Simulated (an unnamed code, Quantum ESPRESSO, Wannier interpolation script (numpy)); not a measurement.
# Spin Hall response of free-standing square Pt monolayer, spacing 2.603 A, part 2 of 2

How well does free-standing square Pt monolayer, spacing 2.603 A turn a charge current into a spin current?

unnamed code; PBEsol, plane waves, spinors with spin–orbit coupling; Wannier interpolation.

So far. Step 2 (The state with spin–orbit coupling): The moments are lost. Step 3 (The Wannier set): The run wrote the overlaps, projections and energies for the next step.

**4. Berry-phase sums**

Level of this step: Wannier interpolation of PBEsol plane-wave DFT on spinors with spin-orbit coupling, norm-conserving fully relativistic potentials; rigid bands, intrinsic parts; majority spin along the axis (Wannier interpolation script (numpy)).

Now the model is summed over the zone. Several meshes show the convergence; the finer ones use the symmetry of the state to skip equivalent points.

A script picks the subspace from the projections, lowers the spread by a short descent, and takes spin and orbital operators from the orthonormalised projections. Pairs of states closer than 0.02 eV are damped in the spin and orbital sums (the key broadening serves the optics alone). Meshes are rounded to multiples of the Wannier mesh, and the results are averaged over the point group, which imposes its zeros and equalities. The tops of the windows are set anew from the energies on the Wannier mesh. The cell holds 14.0 Å along the normal, vacuum included. Logs give S/cm of that cell; tables and results give the sheet's conductance, and components with a current or field along the normal have no meaning. The axis is that of the majority spin, which the programs print as a positive magnetization.

File berry.in:

```
seed = w
model = projections
fermi_energy = -1.63647
temperature = 300
threads = 2
electrons = 10
meshes = 65 65 1  135 135 1  200 200 1
reduce_mesh = true
outer_window = -8.45 36.21
frozen_window = -8.45 1.36
subspace_iterations = 15
spread_steps = 150
start = atomic
broadening = 0.1
bands_file = bands.tsv
path = 0 0 0  0 0.5 0  0.5 0.5 0  0 0 0
check_window = 1.5
```

The run is started by

```bash
$ python berry.py berry.in
```

The program printed:

```text
Wannier interpolation of Berry-phase quantities

 bands 112, functions 18, k-points 25 (5 5 1), neighbours 6
 states in the outer window: 96 to 102; frozen: 10 to 14
 subspace: Omega_I = 15.2738 A^2 after 15 iterations; least singular value of the projections 6.60e-02; spread descent 150 steps; share on the trial orbitals 0.9290
 total spread 18.8360 A^2
   n      centre (A)                     spread (A^2)
   1   -0.3236    0.3663    7.4378     1.0902
   2   -0.2600    0.3079    6.3104     1.1075
   3   -0.3664    0.3142    6.5324     1.0961
   4   -0.3738    0.3694    7.5675     1.1430
   5    0.3932    0.1704    7.6269     1.1122
   6    0.3659    0.3769    6.8131     1.0826
[...]
sums are averaged over 32 operations of the point group (16 with time reversal)
 Fermi level of the model for 10 electrons at 300 K: -1.6296 eV (+7 meV from the typed one)

 bands on the path within 1.5 eV of the Fermi level: miss against the run's own, r.m.s. 12.4 meV, largest 56 meV (468 levels)
 model ready after 3 s

 anomalous Hall conductivity at the Fermi level (S/cm)
   mesh            T = 0: yz          zx          xy    |  T: yz          zx          xy       seconds   points summed
   65   65    1          0.0         0.0         0.0  |         0.0         0.0         0.0       1.1      4225
  135  135    1          0.0         0.0         0.0  |         0.0         0.0         0.0       0.7      2625
  200  200    1          0.0         0.0         0.0  |         0.0         0.0         0.0       1.4      5775
 mesh 65 65 1: spin Hall z:xy x:yz y:zx      36.9      13.5      32.3; orbital      -8.9    -179.5   -1001.4; Nernst   0.000   0.000   0.000
 mesh 135 135 1: spin Hall z:xy x:yz y:zx      35.8      13.6      32.0; orbital      -8.3    -179.6   -1002.8; Nernst   0.000   0.000   0.000
 mesh 200 200 1: spin Hall z:xy x:yz y:zx      35.5      13.6      31.9; orbital      -8.8    -179.6   -1002.2; Nernst   0.000   0.000   0.000
 largest part removed by the averaging on the shifted mesh 65 65 1 (noise of model and mesh): ahc 3, shc 5, ohc 5

 at the Fermi level, T = 300 K: states below 10.000, density of states 1.446 /eV a cell
[...]
plasma energies xx yy zz (eV):    4.785    4.785    0.000
[...]
spin Hall conductivity ((hbar/e) S/cm); rows current, columns field
   x         0.0        0.0        0.0
             0.0        0.0       13.6
             0.0      -31.9        0.0
   y         0.0        0.0      -13.6
             0.0        0.0        0.0
            31.9        0.0        0.0
   z         0.0       35.5        0.0
           -35.5        0.0        0.0
             0.0        0.0        0.0
 orbital (atom-centred) Hall conductivity ((hbar/e) S/cm); rows current, columns field
   x         0.0        0.0        0.0
             0.0        0.0     -179.6
             0.0     1002.2        0.0
   y         0.0        0.0      179.6
             0.0        0.0        0.0
         -1002.2        0.0        0.0
   z         0.0       -8.8        0.0
             8.8        0.0        0.0
             0.0        0.0        0.0
[...]
done after 6 s
```

Elapsed: 6.5 s, on 2 threads of Arm Neoverse V2, shared host; peak memory 0.2 GiB; 9.8 s of CPU time.

The model follows the run's bands within 1.5 eV of the Fermi energy to 12 meV r.m.s. and 56 meV at worst, inside the 50 and 400 meV that were set as limits.

Wannier model against the run's bands. The electronic bands at the labelled points (eV, zero at the Fermi level of the self-consistent run; # counts the bands kept):

```
          point     #7     #8     #9    #10    #11    #12   #13   #14
              Γ  -0.24  -0.24  -0.04  -0.04   0.95   0.95  1.90  1.90
0.47 of the way  -1.39  -1.39  -0.47  -0.47   0.31   0.31  6.17  6.17
              X  -0.92  -0.92   0.42   0.42   1.62   1.63  5.68  5.68
0.53 of the way  -1.34  -1.33  -0.28  -0.28   5.09   5.09  6.08  6.08
              M  -0.10  -0.10   2.33   2.33   6.45   6.46  8.53  8.53
0.53 of the way  -1.33  -1.32  -1.15  -1.15  -0.57  -0.57  9.06  9.06
              Γ  -0.24  -0.24  -0.04  -0.04   0.95   0.95  1.90  1.90
```

The same for DFT:

```
point     #7     #8     #9    #10   #11   #12   #13   #14
    Γ  -0.24  -0.24  -0.04  -0.04  0.95  0.95  1.90  1.90
    X  -0.91  -0.91   0.42   0.42  1.66  1.66  5.52  5.52
    M  -0.10  -0.10   2.32   2.32  6.07  6.07  8.02  8.02
    Γ  -0.24  -0.24  -0.04  -0.04  0.95  0.95  1.90  1.90
```

On the meshes from coarse to fine the spin Hall component z:xy at 300 K reads 0.133, 0.129 and 0.128 (hbar/e) e²/h. The last step changes it by under 1 %, so at the Fermi energy the sum has settled for this model.

T = 300 K, mesh [200, 200, 1]. The spin Hall conductivity, z:xy by shift of the Fermi energy, zero at the neutral filling:

```
shift of the Fermi energy (eV)  spin Hall conductivity, z:xy ((hbar/e) e²/h)
                         -1.50                                          1.45
                         -1.40                                          1.75
                         -1.35                                          1.88
                         -1.25                                          1.95
                         -1.20                                          1.93
                         -1.10                                          1.84
                         -1.00                                          1.77
                         -0.95                                          1.73
                         -0.85                                          1.47
                         -0.75                                          0.96
                         -0.70                                          0.73
                         -0.60                                         0.284
                         -0.55                                         0.056
                         -0.45                                        -0.189
                         -0.35                                          0.06
                         -0.30                                         0.248
                         -0.20                                         0.419
                         -0.10                                         0.237
                         -0.05                                         0.153
                          0.00                                         0.128
                          0.05                                         0.114
                          0.10                                         0.088
                          0.20                                        -0.047
                          0.30                                        -0.512
                          0.35                                        -0.964
                          0.45                                        -0.301
                          0.55                                          0.15
                          0.60                                         0.199
                          0.70                                         0.228
                          0.75                                          0.23
                          0.85                                          0.22
                          0.95                                         0.196
                          1.00                                          0.19
                          1.10                                         0.188
                          1.20                                         0.186
                          1.25                                         0.185
                          1.35                                         0.182
                          1.40                                         0.181
                          1.50                                         0.178
```

**5. Size in conductance quanta**

The log gives 35.5 (ħ/e) × S/cm for a cell 14.00 Å high. A sheet's conductance is that value times the height: 35.5 S/cm × 14.00×10⁻⁸ cm = 0.497×10⁻⁵ S. One quantum is e²/h = 3.874×10⁻⁵ S, so the sheet carries 0.128 (ħ/e) × e²/h, whatever the vacuum.

**6. Summary of results**

| Quantity | Value |
| --- | --- |
| state | non-magnetic |
| spin Hall conductivity z:xy (spin:current,field) at 300 K | 0.128 (hbar/e) e²/h |
| Wannier functions | 18, miss along the path 12 meV r.m.s. near the Fermi energy |

The spin Hall conductivity z:xy is 0.128 (hbar/e) e²/h. Only the intrinsic part is computed; wherever there are carriers, scattering adds side-jump and skew parts of either sign. The typed moments were lost or fell under 0.15 μB, so the values are those of a state taken as non-magnetic. The atoms were not relaxed.

[Logs and program files are shortened in this print: banners, set-up blocks, solver, clock and traceback lines can be left out without a mark of their own.]

[Logs are printed without paths, hosts, clocks, repeated set-up lines and the standing remarks that a program may print on its own settings, such as how far it seeks lower states.]

[Hosts, paths, dates, database ids (printed as entryN), source tags and the programs' standing remarks are cut or masked in the printed files.]

[Where a cell is said to come from a database of computed structures, the database is the Materials Project.]

[Lattice constants of own cells that a recipe calls measured were typed without a cited source.]

[This study's Quantum ESPRESSO runs used version 7.5.]
